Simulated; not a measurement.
# A low-energy model for Rb2WCl6 (started from the K2PtCl6 type) (Fm-3m): bands, U and J

Wanted: the parameters of a Hubbard-Kanamori model for Rb2WCl6 (started from the K2PtCl6 type) (Fm-3m).

Program: an electronic-structure code. Level of theory: non-magnetic LDA, then constrained RPA, plane waves, PAW. Results are calculated unless marked as measured.

The structure was built from a prototype and need not be the compound's stable phase.

## 1. Starting point

The structure is cubic, space group Fm-3m (No. 225). The conventional cell has a = 9.535 Å, b = 9.535 Å, c = 9.535 Å, α = 90.00°, β = 90.00°, γ = 90.00°. Nearest to Rb lie 12 Cl at 3.37 Å. Nearest to W lie 6 Cl at 2.34 Å. Cl has 1 W at 2.34 Å and 4 Rb at 3.37 Å nearest. Farther neighbours and most contacts between anions are not listed.

The structure was relaxed with LDA. The structure type comes from a generator and need not be one that this composition takes. The structure was generated from a model, not taken from a measurement. The runs that relaxed it are not among those shown. The program's search for lower electronic states was switched off, so nothing shows that the state found is the lowest. Spin-orbit coupling is left out unless a step names it. The default PAW set here is soft_2. Its files were made with PBE.

## 2. LDA bands and orbital weights

This step: DFT, LDA, plane waves, PAW.

The input, input.yaml:

```yaml
crystal:
  lattice:
    - [4.76752487, 4.76752487, 0.0]
    - [0.0, 4.76752487, 4.76752487]
    - [4.76752487, 0.0, 4.76752487]
  atoms:
    - { symbol: Rb, position: [0.25, 0.25, 0.25] }
    - { symbol: Rb, position: [0.75, 0.75, 0.75] }
    - { symbol: W, position: [0.0, 0.0, 0.0] }
    - { symbol: Cl, position: [0.2456832692, 0.2456832692, 0.7543167308] }
    - { symbol: Cl, position: [0.7543167308, 0.7543167308, 0.2456832692] }
    - { symbol: Cl, position: [0.2456832692, 0.7543167308, 0.2456832692] }
    - { symbol: Cl, position: [0.7543167308, 0.2456832692, 0.7543167308] }
    - { symbol: Cl, position: [0.7543167308, 0.2456832692, 0.2456832692] }
    - { symbol: Cl, position: [0.2456832692, 0.7543167308, 0.7543167308] }
kpoints:
  mp_grid: { grid: [4, 4, 4] }
  band_path:
    path:
      - [[0.0, 0.0, 0.0], [0.5, 0.0, 0.5], [0.625, 0.25, 0.625]]
      - [[0.375, 0.375, 0.75], [0.0, 0.0, 0.0], [0.5, 0.5, 0.5], [0.5, 0.25, 0.75], [0.5, 0.0, 0.5]]
    npoints: 10
hamiltonian:
  xc: lda
scf:
  occupations: { method: gaussian, width: 0.08 }
  n_extra_bands: 19
  max_iter: 150
  lower_state_search: "off"
output:
  eigenvalues: true
  forces: true
  stress: true
  fatbands: true
  write_density: true
  write_potential: true
  elf: true
  volumetric_format: npy
```

Run with:

```
$ dft run input.yaml --threads 4 --pin off --max-ram 14745MiB --backend cpu --events-out ev --progress --plain --runs-dir out
```

Numbers of over 12 decimals in the logs are rounded to 6 here.

The log of the run:

```text
scf.n_extra_bands = 19 over 37 filled bands (N_el = 74.0): the run solves 56 bands
Engine: dft, aarch64-unknown-linux-gnu
Pseudopotentials: kind: paw
Pseudopotential: Rb, paw, valence charge 9, recommended cutoff 420 eV (normal), Rb.paw
Pseudopotential: W, paw, valence charge 14, recommended cutoff 420 eV (normal), W.paw
Pseudopotential: Cl, paw, valence charge 7, recommended cutoff 420 eV (normal), Cl.paw
Functional definition: SPW92
  exchange = slater_x
  correlation = pw_c
Crystal: 9 atoms, lattice volume = 216.725 Å³
Basis set: ecut = 420 eV, 4279 PW (Γ)
Bands: 56, of which v1, the nominal top of the filled ones, is band 37 counted from 1 (36 counted from 0)
Symmetry: 48 space group operations
Space group: Fm-3m (ITA 225), of the structure as read, at distance tolerance 6.0e-5 Å
k-points: 8 of 64
Non-local potential: Rb, projectors of the file, l = 0: 3, l = 1: 2, l = 2: 2
Non-local potential: W, projectors of the file, l = 0: 3, l = 1: 2, l = 2: 2, l = 3: 1
Non-local potential: Cl, projectors of the file, l = 0: 2, l = 1: 2, l = 2: 2
PAW form: soft (Blöchl's): semilocal exchange-correlation on the pseudo side does not see the compensation charge
PAW frozen core: Rb, regenerated for the run's functional, and the local potential with it (the file was generated under x = pbe(κ = 0.804, μ = 0.219515), c = pbe(β = 0.066725))
PAW frozen core: W, regenerated for the run's functional, and the local potential with it (the file was generated under x = pbe(κ = 0.804, μ = 0.219515), c = pbe(β = 0.066725))
PAW frozen core: Cl, regenerated for the run's functional, and the local potential with it (the file was generated under x = pbe(κ = 0.804, μ = 0.219515), c = pbe(β = 0.066725))
PAW one-centre angular grid: Rb, 110 points (default); XC on 64 Gauss nodes
PAW one-centre angular grid: W, 590 points (default); XC on 64 Gauss nodes
PAW one-centre angular grid: Cl, 110 points (default); XC on 64 Gauss nodes
Initial density: superposition of atomic densities (neutral atoms: chi_scale 0, normalization atom), corrected by the library's trained network
Initial wavefunctions: pseudopotential atomic-orbital guess
Functional: x = slater, c = lda
SCF iter   1: F=—  HF=-22748.179096 eV  |F-HF|=—  |Δ(HF+E_count)|=         —  Δρ=7.17e-3  dr2=1.32e-1  ethr=1.77e-3  ⟨swp⟩=6.5  Hψ=2102  notcnv=0  defer=57
preconditioner: auto → LDOS  [insulator: Δε(μ)=0.105 eV  Ē_g=13.140 eV  σ=0.080 eV  W_gap=0.65  n_scr=50 (ndim 8)  ℏωp=19.9 eV  f_vac=0.015  D(μ)=7.27/eV (n_scr^D=58)  ε∞_Penn≈3.3  β→1.0]
SCF iter   2: F=—  HF=-22748.150203 eV  |F-HF|=—  |Δ(HF+E_count)|=   2.89e-2  Δρ=2.66e-3  dr2=2.40e-2  ethr=1.79e-4  ⟨swp⟩=2.0  Hψ=647  notcnv=0  defer=84
preconditioner: auto → Resta (q_TF=auto, 2.281 Å⁻¹)  ε∞=3.3  [insulator: Δε(μ)=0.104 eV  Ē_g=13.200 eV  σ=0.080 eV  W_gap=0.64  n_scr=50 (ndim 8)  ℏωp=19.9 eV  f_vac=0.010  D(μ)=7.57/eV (n_scr^D=58)  ε∞_Penn≈3.3  β→0.5]
SCF iter   3: F=—  HF=-22748.147224 eV  |F-HF|=—  |Δ(HF+E_count)|=   2.98e-3  Δρ=1.43e-3  dr2=1.19e-2  ethr=3.24e-5  ⟨swp⟩=2.0  Hψ=532  notcnv=0  defer=84
SCF iter   4: F=—  HF=-22748.145069 eV  |F-HF|=—  |Δ(HF+E_count)|=   2.16e-3  Δρ=4.32e-4  dr2=2.24e-4  ethr=1.61e-5  ⟨swp⟩=2.0  Hψ=489  notcnv=0  defer=84
SCF iter   5: F=—  HF=-22748.145067 eV  |F-HF|=—  |Δ(HF+E_count)|=   2.11e-6  Δρ=4.39e-5  dr2=2.41e-6  ethr=3.03e-7  ⟨swp⟩=2.6  Hψ=621  notcnv=0  defer=80
SCF iter   6: F=—  HF=-22748.144885 eV  |F-HF|=—  |Δ(HF+E_count)|=   1.82e-4  Δρ=8.43e-6  dr2=1.62e-7  ethr=3.26e-9  ⟨swp⟩=2.0  Hψ=574  notcnv=0  defer=78
SCF iter   7: F=-22748.144885 eV  HF=-22748.144885 eV  |F-HF|=6.15e-10  |Δ(HF+E_count)|=   1.48e-8  Δρ=1.98e-6  dr2=1.22e-8  ethr=1.35e-10  ⟨swp⟩=19.6  Hψ=3706  notcnv=0
SCF 1 converged in 7 iterations: F = -22748.144885 eV  dr2 = 1.22e-8
  greatest PAW one-centre occupation: 1.000 electrons in one spin orbital (limit 2), on the W atom at site 2 (counted from 0), in its partial waves of l = 0
NSCF: frozen V_eff on 62 k-points
SCF converged after 7 iterations
Free energy (F): -22748.144885 eV
Harris-Foulkes:  -22748.144885 eV  (|F-HF|=6.15e-10)
Internal energy: -22748.120794 eV  (E = F + TS)
E sigma→0 (E₀):  -22748.132839 eV
Entropy (-TS):   -0.024091 eV (-2.677 meV/atom)
Fermi energy:    6.605164 eV
--- Per-component energies (eV) ---
  E_band       = -488.108150
  E_kinetic    = 1806.747322
  E_local      = -3957.346196  (includes V_loc(G=0)·N_el)
  E_nonlocal   = 543.080421
  E_hartree    = 1279.732707
  E_xc         = -1159.203148
  E_vxc        = -1241.116551  (∫ρ·V_xc dr)
  E_paw        = -17108.108483  (= ΣΔE_a)
  E_vpaw       = -198.942085  (= ΣTr[D̂ρ^β])
  E_aug_tail   = 0.000518  (compensation charges beyond the density's cutoff)
  E_ewald      = -4154.992556
  E_core_change = 1.968622  (= ΣΔE_core)
  E_smearing   = -0.024091  (= −TS)
  E_closure    = -0.000000  (closes the sum)
  Σ components = -22748.144885   (vs F -22748.144885, Δ=0.00e0)
--- Forces (eV/Å), atoms counted from 1 ---
  atom   1  Rb     0.00000000     0.00000000    -0.00000000
  atom   2  Rb     0.00000000    -0.00000000     0.00000000
  atom   3  W     -0.00000000     0.00000000     0.00000000
  atom   4  Cl    -0.00000000    -0.00044220     0.00000000
  atom   5  Cl     0.00000000     0.00044220    -0.00000000
  atom   6  Cl    -0.00044220     0.00000000    -0.00000000
  atom   7  Cl     0.00044220    -0.00000000    -0.00000000
  atom   8  Cl    -0.00000000     0.00000000    -0.00044220
  atom   9  Cl    -0.00000000    -0.00000000     0.00044220
  max |Σ_I F_I| component: 9.27e-18 eV/Å
--- Stress (GPa, compression-positive) ---
        0.023816      -0.000000       0.000000
        0.000000       0.023816      -0.000000
        0.000000       0.000000       0.023816
  P = ⅓ Tr σ = 0.0238 GPa (0.238 kbar)
--- Band table (eV; the first three rows and the last of 8) ---
  k-point 0: bands = [... 33 lower, 4.0007, 4.0007, 4.0007, 6.3474, 6.3474, 6.3474, 9.7936, 10.2370, ... 15 higher]
  k-point 1: bands = [... 33 lower, 3.7378, 3.7378, 3.8460, 6.4698, 6.5532, 6.5532, 10.0679, 10.0679, ... 15 higher]
  k-point 2: bands = [... 33 lower, 3.5894, 3.6207, 3.6207, 6.5539, 6.7123, 6.7123, 9.9020, 9.9020, ... 15 higher]
  k-point 7: bands = [... 33 lower, 3.2110, 3.5719, 3.5719, 6.7015, 6.7015, 7.0900, 9.2402, 10.0093, ... 15 higher]
```

Run time: 13 s. Hardware: 4 threads of Arm Neoverse V1, shared host; peak memory 0.76 GiB.

In the SCF lines HF is the Harris–Foulkes energy and dr2 the Hartree energy of the density residual, in eV; the loop may stop once dr2 is under the threshold and the program's other checks hold. Hψ counts applications of the Hamiltonian.

Numbers from this step:

* pressure: 0.02382 GPa

The electronic bands at the labelled points (eV, zero at the Fermi level):

| point | band 34 | band 35 | band 36 | band 37 | band 38 | band 39 | band 40 | band 41 |
| --- | --- | --- | --- | --- | --- | --- | --- | --- |
| Γ | -2.60 | -2.60 | -2.60 | -0.26 | -0.26 | -0.26 | 3.19 | 3.63 |
| halfway | -3.00 | -3.00 | -2.62 | -0.29 | 0.14 | 0.14 | 2.93 | 3.74 |
| X | -3.19 | -3.19 | -2.64 | -0.32 | 0.49 | 0.49 | 2.28 | 3.76 |
| halfway | -3.33 | -3.18 | -2.69 | -0.26 | 0.45 | 0.46 | 2.36 | 3.68 |
| U | -3.39 | -3.15 | -2.82 | -0.12 | 0.35 | 0.40 | 2.58 | 3.51 |
| jump to K | -3.39 | -3.15 | -2.82 | -0.12 | 0.35 | 0.40 | 2.58 | 3.51 |
| halfway | -2.95 | -2.93 | -2.81 | -0.06 | 0.02 | 0.03 | 3.31 | 3.39 |
| Γ | -2.60 | -2.60 | -2.60 | -0.26 | -0.26 | -0.26 | 3.19 | 3.63 |
| halfway | -2.87 | -2.87 | -2.76 | -0.14 | -0.05 | -0.05 | 3.46 | 3.46 |
| L | -3.02 | -2.98 | -2.98 | -0.05 | 0.11 | 0.11 | 3.30 | 3.30 |
| halfway | -3.13 | -3.08 | -3.02 | 0.04 | 0.10 | 0.30 | 2.93 | 3.35 |
| W | -3.39 | -3.03 | -3.03 | 0.10 | 0.10 | 0.48 | 2.64 | 3.40 |
| halfway | -3.34 | -3.28 | -2.74 | -0.19 | 0.37 | 0.49 | 2.43 | 3.61 |
| X | -3.19 | -3.19 | -2.64 | -0.32 | 0.49 | 0.49 | 2.28 | 3.76 |

Of the projections kept (W 5d, Cl 3p), the largest for each band there; the rest of the weight can lie on other orbitals:

| point | band 34 | band 35 | band 36 | band 37 | band 38 | band 39 | band 40 | band 41 |
| --- | --- | --- | --- | --- | --- | --- | --- | --- |
| Γ | Cl 3p 1.00 | Cl 3p 1.00 | Cl 3p 1.00 | W 5d 0.72 | W 5d 0.72 | W 5d 0.72 | - | W 5d 0.23 |
| X | Cl 3p 0.99 | Cl 3p 0.99 | Cl 3p 1.00 | W 5d 0.75 | W 5d 0.68 | W 5d 0.68 | W 5d 0.55 | W 5d 0.53 |
| U | Cl 3p 0.98 | Cl 3p 0.99 | Cl 3p 0.99 | W 5d 0.72 | W 5d 0.69 | W 5d 0.68 | W 5d 0.53 | W 5d 0.53 |
| K | Cl 3p 0.98 | Cl 3p 0.99 | Cl 3p 0.99 | W 5d 0.72 | W 5d 0.69 | W 5d 0.68 | W 5d 0.53 | W 5d 0.53 |
| Γ | Cl 3p 1.00 | Cl 3p 1.00 | Cl 3p 1.00 | W 5d 0.72 | W 5d 0.72 | W 5d 0.72 | - | W 5d 0.23 |
| L | Cl 3p 1.00 | Cl 3p 0.99 | Cl 3p 0.99 | W 5d 0.71 | W 5d 0.70 | W 5d 0.70 | W 5d 0.53 | W 5d 0.53 |

Valence density in the ac plane of the conventional cell at fractional y = 0.000, with atoms of W and Cl within 0.2 Å of it. It is the smooth field of the valence electrons, not physical close to the nuclei.

Ten even steps from '0' (0.0 e/Å³) to '9' (5.0 e/Å³), each cell a mean:
```
982113222100000000232321159
531011221000000000122210024
110000000000000000000000001
210000000000011000000000011
321000000001232100000000023
032000000002312310000000132
231000000001312210000000122
210000000001232100000000012
000000000000111000000000000
000000110000121100011100000
000002332101587311233210000
000013113213999611320220000
000012223113899511232310000
000001221101354200122210000
000000000000111000000000000
100000000000121100000000001
321000000001233200000000012
132000000002302310000000132
131000000001322200000000122
321000000000122100000000012
110000000000000000000000001
210001110000000000011100012
851012332000000000123321137
993123113100000000220231169
```
Columns run along a (9.5 Å), rows up along c (9.5 Å), edges of the conventional cell, whose origin can differ from the input's. Atoms in or near the plane, at fractional coordinates: W at (0.00, 0.00), W at (0.50, 0.50), Cl at (0.25, 0.00), Cl at (0.75, 0.50), Cl at (0.25, 0.50), Cl at (0.75, 0.00), Cl at (0.00, 0.25), Cl at (0.50, 0.75), Cl at (0.00, 0.75), Cl at (0.50, 0.25).

ELF in the ac plane of the conventional cell at fractional y = 0.000, with atoms of W and Cl within 0.2 Å of it. It is the smooth field of the valence electrons, not physical close to the nuclei.

Values, 13 rows by 16 columns, each cell a mean:
```
0.53 0.35 0.61 0.74 0.78 0.78 0.23 0.02 0.03 0.12 0.66 0.82 0.72 0.73 0.31 0.54
0.47 0.31 0.24 0.55 0.65 0.30 0.17 0.47 0.52 0.26 0.21 0.59 0.62 0.30 0.25 0.44
0.69 0.76 0.30 0.05 0.06 0.18 0.72 0.82 0.78 0.80 0.32 0.06 0.05 0.16 0.68 0.75
0.70 0.84 0.40 0.03 0.02 0.23 0.75 0.71 0.62 0.81 0.38 0.03 0.02 0.24 0.78 0.77
0.70 0.43 0.14 0.39 0.43 0.19 0.35 0.60 0.62 0.44 0.16 0.36 0.45 0.18 0.32 0.66
0.08 0.08 0.56 0.85 0.80 0.66 0.26 0.47 0.49 0.29 0.53 0.80 0.83 0.70 0.17 0.07
0.01 0.16 0.74 0.75 0.55 0.76 0.36 0.53 0.43 0.42 0.66 0.63 0.64 0.81 0.31 0.01
0.18 0.09 0.45 0.82 0.81 0.57 0.23 0.40 0.43 0.25 0.45 0.77 0.84 0.60 0.12 0.14
0.78 0.58 0.17 0.25 0.28 0.13 0.45 0.71 0.72 0.56 0.17 0.23 0.29 0.12 0.45 0.77
0.62 0.85 0.44 0.03 0.02 0.26 0.79 0.70 0.58 0.83 0.43 0.03 0.02 0.26 0.80 0.73
0.75 0.69 0.22 0.10 0.13 0.14 0.62 0.82 0.82 0.73 0.23 0.11 0.13 0.14 0.59 0.76
0.40 0.25 0.32 0.69 0.77 0.44 0.13 0.31 0.35 0.14 0.30 0.73 0.74 0.43 0.22 0.37
0.48 0.40 0.64 0.69 0.70 0.80 0.28 0.01 0.01 0.14 0.71 0.78 0.62 0.75 0.34 0.56
```
Columns run along a (9.5 Å), rows up along c (9.5 Å), edges of the conventional cell, whose origin can differ from the input's. Atoms in or near the plane, at fractional coordinates: W at (0.00, 0.00), W at (0.50, 0.50), Cl at (0.25, 0.00), Cl at (0.75, 0.50), Cl at (0.25, 0.50), Cl at (0.75, 0.00), Cl at (0.00, 0.25), Cl at (0.50, 0.75), Cl at (0.00, 0.75), Cl at (0.50, 0.25).

[end of part 1 of 2]

[Paths, hosts, dates, memory and timing lines, banners, echoed tables and standing remarks are left out of the program output.]

[Logs are printed without paths, hosts, clocks, repeated set-up lines and the standing remarks that a program may print on its own settings, such as how far it seeks lower states.]

[Runs of the session that timed out or met a known fault of the program may be left out.]

[Hosts, paths, dates, database ids (printed as entryN), source tags and the programs' standing remarks are cut or masked in the printed files.]
